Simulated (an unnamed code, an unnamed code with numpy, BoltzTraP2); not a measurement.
## Strain and the band edges of NaMgI3 (invented, perovskite type)

Aim: how do the band edges of NaMgI3 (invented, perovskite type) move and split under small strains? The cell was relaxed beforehand at this level; its volume lies 1.3 % under that of the starting entry.

Method: DFT PBE, scalar-relativistic, plane waves, PAW, in the unnamed code.

Report form: the programs' logs are mostly left out.

## (1) The starting structure

Symmetry: Pm-3m, No. 221, cubic system. The conventional cell has a = 5.815 Å, b = 5.815 Å, c = 5.815 Å, α = 90.00°, β = 90.00°, γ = 90.00°. Na has 12 I at 4.11 Å nearest. Mg has 6 I at 2.91 Å nearest. Nearest to I lie 2 Mg at 2.91 Å. Farther neighbours and most contacts between anions are not listed.

## (2) Tighter thresholds

The runs that follow take small differences, which need a base closer to rest than an ordinary relaxation gives.

input.yaml reads:

```yaml
crystal:
  lattice:
    - [5.8154901509, 0.0, 0.0]
    - [0.0, 5.8154901509, 0.0]
    - [0.0, 0.0, 5.8154901509]
  atoms:
    - { symbol: Na, position: [0.0, 0.0, 0.0] }
    - { symbol: Mg, position: [0.5, 0.5, 0.5] }
    - { symbol: I, position: [0.5, 0.5, 0.0] }
    - { symbol: I, position: [0.5, 0.0, 0.5] }
    - { symbol: I, position: [0.0, 0.5, 0.5] }
kpoints:
  mp_grid: { grid: [6, 6, 6] }
hamiltonian:
  xc: pbe
scf:
  occupations: { method: fixed }
output:
  forces: true
  stress: true
  eigenvalues: true
relax:
  adjacent_minimum: "off"
  f_tol: 0.001
  max_steps: 60
  cell: { stress_tol: 0.01 }
```

Started as:

```console
$ dft run input.yaml --threads 4 --pin off --max-ram 9216MiB --backend cpu --events-out ev --progress --plain --runs-dir out
```

Run time: 5.1 s. Hardware: 4 threads of Arm Neoverse V2, shared host; peak memory 0.56 GiB; 19 s of CPU time.

Little changed from the start: no atom moved by 0.005 Å and no cell edge by 0.1 %.

This step gave:

| Item | Value |
| --- | --- |
| free energy | -25953.6656 eV |
| pressure | 0.003359 GPa |
| energy per atom | -5190.7331 eV |
| volume per atom | 39.34 Å³ |
| VBM k | -0.5, -0.5, -0.5 |
| CBM k | 0, 0, 0 |
| gap on the ground-state mesh | 1.190 eV |
| direct gap on the ground-state mesh | 1.727 eV |

## (3) Effective masses

Central differences along 13 directions give the curvature at each extremum. Two step lengths are used, which the caption names.

input.yaml, the sections that differ from step 2:

```yaml
scf:
  occupations: { method: gaussian, width: 0.01 }
  n_extra_bands: 11
output:
  eigenvalues: true
  eigenstates:
    kpoints:
      - [0.0, 0.0, 0.0]
      - [0.007404512, 0.0, 0.0]
      - [0.0, 0.007404512, 0.0]
      - [0.0, 0.0, 0.007404512]
      - [0.005235781, 0.005235781, 0.0]
      - [0.005235781, -0.005235781, 0.0]
      - [0.005235781, 0.0, 0.005235781]
      - [0.005235781, 0.0, -0.005235781]
      [... 151 more points cut here ...]
checkpoint:
  read: start.run
  write: ck
  compress: false
  write_wavefunctions: false
  write_every: 100000
# crystal, kpoints, hamiltonian: as in step 2
# relax: removed
```

It took 14 s on 4 threads; peak memory 0.91 GiB.

This step gave:

* free energy: -25953.6655 eV
* gap: 1.190 eV
* least direct gap at the extrema: 1.727 eV

Principal masses from central differences at 0.008 and 0.03 1/Å; none where several bands meet, where no mass tensor could be fitted or where the gap at the point is too small for a parabola. Band extrema:

```csv
band,point,k1,k2,k3,valleys in the zone,degeneracy,E - E_VBM (eV),direct gap there (eV),m1 (m_e),m2 (m_e),m3 (m_e),DOS mass of one valley (m_e),conductivity mass (m_e),non-parabolicity (1/eV)
conduction,Γ,0,0,0,1,1,1.19,1.727,0.235,0.235,0.235,0.235,0.235,-
valence,R,-0.5,-0.5,-0.5,1,3,0,2.619,-,-,-,-,-,-
valence,Γ,0,0,0,1,3,-0.5371,1.727,-,-,-,-,-,-
```

The refined gap is 1.190 eV, within a few meV of the value on the ground-state mesh. The valence top is threefold here, which spin–orbit coupling would split.

## (4) Strained cell: uniform, +0.5 %

Uniform scaling of the cell gives the volume potentials and the stiffness against it.

The cell differs from the one that the last finished run ended in (a 5.815 → 5.845 Å, b 5.815 → 5.845 Å, c 5.815 → 5.845 Å).

input.yaml reads:

```yaml
crystal:
  lattice:
    - [5.8445676017, 0.0, 0.0]
    - [0.0, 5.8445676017, 0.0]
    - [0.0, 0.0, 5.8445676017]
  atoms:
    - { symbol: Na, position: [0.0, 0.0, 0.0] }
    - { symbol: Mg, position: [0.5, 0.5, 0.5] }
    - { symbol: I, position: [0.5, 0.5, 0.0] }
    - { symbol: I, position: [0.5, 0.0, 0.5] }
    - { symbol: I, position: [0.0, 0.5, 0.5] }
kpoints:
  mp_grid: { grid: [4, 4, 4] }
hamiltonian:
  xc: pbe
scf:
  occupations: { method: gaussian, width: 0.01 }
  n_extra_bands: 9
output:
  forces: true
  stress: true
  eigenvalues: true
  eigenstates: { kpoints: [[0.0, 0.0, 0.0], [0.5, 0.5, 0.5]] }
  write_potential: true
  volumetric_format: npy
```

Run time: 1.9 s. Hardware: 4 threads; peak memory 0.53 GiB.

From the run's Fermi level; bands 1 to 35 are filled. Levels at the listed points:

```csv
k1,k2,k3,band 33 (eV),band 34 (eV),band 35 (eV),band 36 (eV),band 37 (eV),band 38 (eV)
0,0,0,-1.111,-1.111,-1.111,0.585,1.827,4.845
0.5,0.5,0.5,-0.5851,-0.5851,-0.5851,2.059,3.837,3.837
```

The pressure is -0.27 GPa.

The run ends at a pressure of -0.27 GPa.

## (5) Strained cell: uniform, -0.5 %

The same strain reversed: the difference of the two runs gives the linear term.

The cell differs from the one that the last finished run ended in (a 5.845 → 5.786 Å, b 5.845 → 5.786 Å, c 5.845 → 5.786 Å).

Changes to input.yaml since step 4:

```diff
@@ -2,5 +2,5 @@
   lattice:
-    - [5.8445676017, 0.0, 0.0]
-    - [0.0, 5.8445676017, 0.0]
-    - [0.0, 0.0, 5.8445676017]
+    - [5.7864127001, 0.0, 0.0]
+    - [0.0, 5.7864127001, 0.0]
+    - [0.0, 0.0, 5.7864127001]
   atoms:
```

It took 1.7 s on 4 threads; peak memory 0.52 GiB; 6 s of CPU time.

From the run's Fermi level; bands 1 to 35 are filled. Levels at the listed points:

```csv
k1,k2,k3,band 33 (eV),band 34 (eV),band 35 (eV),band 36 (eV),band 37 (eV),band 38 (eV)
0,0,0,-1.151,-1.151,-1.151,0.6026,1.816,4.763
0.5,0.5,0.5,-0.6027,-0.6027,-0.6027,1.99,3.845,3.845
```

The pressure is 0.30 GPa.

The run ends at a pressure of 0.30 GPa.

## (6) Strained cell: along z, +0.5 %

A stretch along z lowers the symmetry: it can split degenerate edges and shift valleys on the z axis against those on x and y.

The cell differs from the one that the last finished run ended in (a 5.786 → 5.815 Å, b 5.786 → 5.815 Å, c 5.786 → 5.845 Å).

Changes to input.yaml since step 5:

```diff
@@ -2,5 +2,5 @@
   lattice:
-    - [5.7864127001, 0.0, 0.0]
-    - [0.0, 5.7864127001, 0.0]
-    - [0.0, 0.0, 5.7864127001]
+    - [5.8154901509, 0.0, 0.0]
+    - [0.0, 5.8154901509, 0.0]
+    - [0.0, 0.0, 5.8445676017]
   atoms:
```

Wall time 2.7 s (4 threads); peak memory 0.55 GiB; 9.9 s of CPU time.

From the run's Fermi level; bands 1 to 35 are filled. Levels at the listed points:

```csv
k1,k2,k3,band 33 (eV),band 34 (eV),band 35 (eV),band 36 (eV),band 37 (eV),band 38 (eV)
0,0,0,-1.132,-1.132,-1.125,0.5868,1.817,4.809
0.5,0.5,0.5,-0.601,-0.601,-0.5868,2.031,3.802,3.85
```

At this level the gap is 1.17 eV on the k-mesh of the self-consistent run, which can miss the band edges.

## (7) Strained cell: along z, -0.5 %

The cell differs from the one that the last finished run ended in (c 5.845 → 5.786 Å).

Changes to input.yaml since step 6:

```diff
@@ -4,3 +4,3 @@
     - [0.0, 5.8154901509, 0.0]
-    - [0.0, 0.0, 5.8445676017]
+    - [0.0, 0.0, 5.7864127001]
   atoms:
```

The job ended after 2.6 s (4 threads; peak memory 0.55 GiB).

From the run's Fermi level; bands 1 to 35 are filled. Levels at the listed points:

```csv
k1,k2,k3,band 33 (eV),band 34 (eV),band 35 (eV),band 36 (eV),band 37 (eV),band 38 (eV)
0,0,0,-1.145,-1.138,-1.138,0.595,1.816,4.78
0.5,0.5,0.5,-0.6093,-0.595,-0.595,2.011,3.823,3.823
```

The run ends at a pressure of 0.10 GPa.

## (8) Strained cell: shear along [111], +0.5 %

A shear along [111] gives the trigonal potential and C44.

The cell differs from the one that the last finished run ended in (c 5.786 → 5.816 Å, α 90.0 → 89.4°, β 90.0 → 89.4°, γ 90.0 → 89.4°).

Changes to input.yaml since step 7:

```diff
@@ -2,5 +2,5 @@
   lattice:
-    - [5.8154901509, 0.0, 0.0]
-    - [0.0, 5.8154901509, 0.0]
-    - [0.0, 0.0, 5.7864127001]
+    - [5.8154901509, 0.0290774508, 0.0290774508]
+    - [0.0290774508, 5.8154901509, 0.0290774508]
+    - [0.0290774508, 0.0290774508, 5.8154901509]
   atoms:
```

The job ended after 2.1 s (4 threads; peak memory 0.53 GiB; 7.5 s of CPU time).

From the run's Fermi level; bands 1 to 35 are filled. Levels at the listed points:

```csv
k1,k2,k3,band 33 (eV),band 34 (eV),band 35 (eV),band 36 (eV),band 37 (eV),band 38 (eV)
0,0,0,-1.174,-1.108,-1.108,0.5919,1.818,4.794
0.5,0.5,0.5,-0.6006,-0.592,-0.592,2.023,3.818,3.818
```

The run ends at a pressure of 0.01 GPa.

## (9) Strained cell: shear along [111], -0.5 %

The opposite sign, so that central differences cancel the even orders.

The cell differs from the one that the last finished run ended in (α 89.4 → 90.6°, β 89.4 → 90.6°, γ 89.4 → 90.6°).

Changes to input.yaml since step 8:

```diff
@@ -2,5 +2,5 @@
   lattice:
-    - [5.8154901509, 0.0290774508, 0.0290774508]
-    - [0.0290774508, 5.8154901509, 0.0290774508]
-    - [0.0290774508, 0.0290774508, 5.8154901509]
+    - [5.8154901509, -0.0290774508, -0.0290774508]
+    - [-0.0290774508, 5.8154901509, -0.0290774508]
+    - [-0.0290774508, -0.0290774508, 5.8154901509]
   atoms:
```

Run time: 2.1 s. Hardware: 4 threads; peak memory 0.53 GiB.

From the run's Fermi level; bands 1 to 35 are filled. Levels at the listed points:

```csv
k1,k2,k3,band 33 (eV),band 34 (eV),band 35 (eV),band 36 (eV),band 37 (eV),band 38 (eV)
0,0,0,-1.148,-1.148,-1.094,0.5911,1.817,4.795
0.5,0.5,0.5,-0.5979,-0.5979,-0.5911,2.022,3.798,3.857
```

The run ends at a pressure of 0.01 GPa.

## (10) Deformation potentials

Levels of different cells share no zero. Differences between bands need none; single edges are taken against the potential at the nuclei and a deep semicore band.

This step: DFT PBE, scalar-relativistic, plane waves, PAW (unnamed code with numpy post-processing).

This step gave:

| Item | Value |
| --- | --- |
| bulk modulus | 19.2 GPa |
| conduction volume potential | 0.578 eV, from the deepest semicore band |
| valence volume potential | 1.747 eV, from the deepest semicore band |
| C11 | 33.1 GPa |
| C12 | 12.3 GPa |
| C44 | 8.5 GPa |
| effective acoustic potentials | 0.58 eV, electrons, as the scattering model takes them: the volume part, with a shear part where a uniaxial potential or b and d were obtained; below cubic symmetry the r.m.s. over the strain directions that were run, each counted once |
| volume deformation potential of the gap | -1.169 eV, dE_gap/dlnV |
| pressure coefficient of the gap | 60.8 meV/GPa |

Central differences at +-0.005; hydro per unit volume strain; trig: xy = yz = xz; mean over a degenerate set; potential at the nuclei: smooth potential under a Gaussian of 0.2 Å, mean over atoms; neither reference gives absolute potentials. Deformation, by row:

```csv
strain,band,point,kx (Å⁻¹),ky (Å⁻¹),kz (Å⁻¹),"dE/d(strain), from the electrostatic potential at the nuclei (eV)",the same from the deepest semicore band (eV),lowest branch less the mean (eV),highest branch less the mean (eV)
hydro,conduction,Γ,0,0,0,-1.695,0.578,-,-
hydro,valence,R,-0.54,-0.54,-0.54,-0.526,1.747,0,0
zz,conduction,Γ,0,0,0,-1.706,0.555,-,-
zz,valence,R,-0.54,-0.54,-0.54,-0.531,1.73,-0.951,1.902
trig,conduction,Γ,0,0,0,0.001,-0.018,-,-
trig,valence,R,-0.54,-0.54,-0.54,-0.003,-0.023,-1.032,0.516
```

One per cent more volume, by uniform scaling, moves the gap of 1.19 eV by -12 meV.

## (11) What came out

```json
{
  "bulk modulus": "19.2 GPa",
  "conduction volume potential": "0.578 eV, from the deepest semicore band",
  "valence volume potential": "1.747 eV, from the deepest semicore band",
  "C11": "33.1 GPa",
  "C12": "12.3 GPa",
  "C44": "8.5 GPa",
  "effective acoustic potentials": "0.58 eV, electrons, as the scattering model takes them: the volume part, with a shear part where a uniaxial potential or b and d were obtained; below cubic symmetry the r.m.s. over the strain directions that were run, each counted once",
  "volume deformation potential of the gap": "-1.169 eV, dE_gap/dlnV",
  "pressure coefficient of the gap": "60.8 meV/GPa"
}
```

In words: The gap changes by -1.17 eV per unit of uniform volume strain, and by 61 meV per GPa of hydrostatic pressure. Uniform shrinking of the cell opens the gap. Differences between bands need no reference. Shifts of a single edge depend on the reference, and neither one used here is absolute. Spin–orbit coupling is left out, which can shift and split bands of the heavier elements. The structure was built on a prototype and is not known to exist; its stability against other structures was not tested. A zone-centre mode is imaginary: this structure is unstable and would distort.

[Launcher and loader lines and one remark on files are left out of these logs.]

[Logs are printed without paths, hosts, clocks, repeated set-up lines and the standing remarks that a program may print on its own settings, such as how far it seeks lower states.]

[Hosts, paths, dates, database ids (printed as entryN), source tags and the programs' standing remarks are cut or masked in the printed files.]
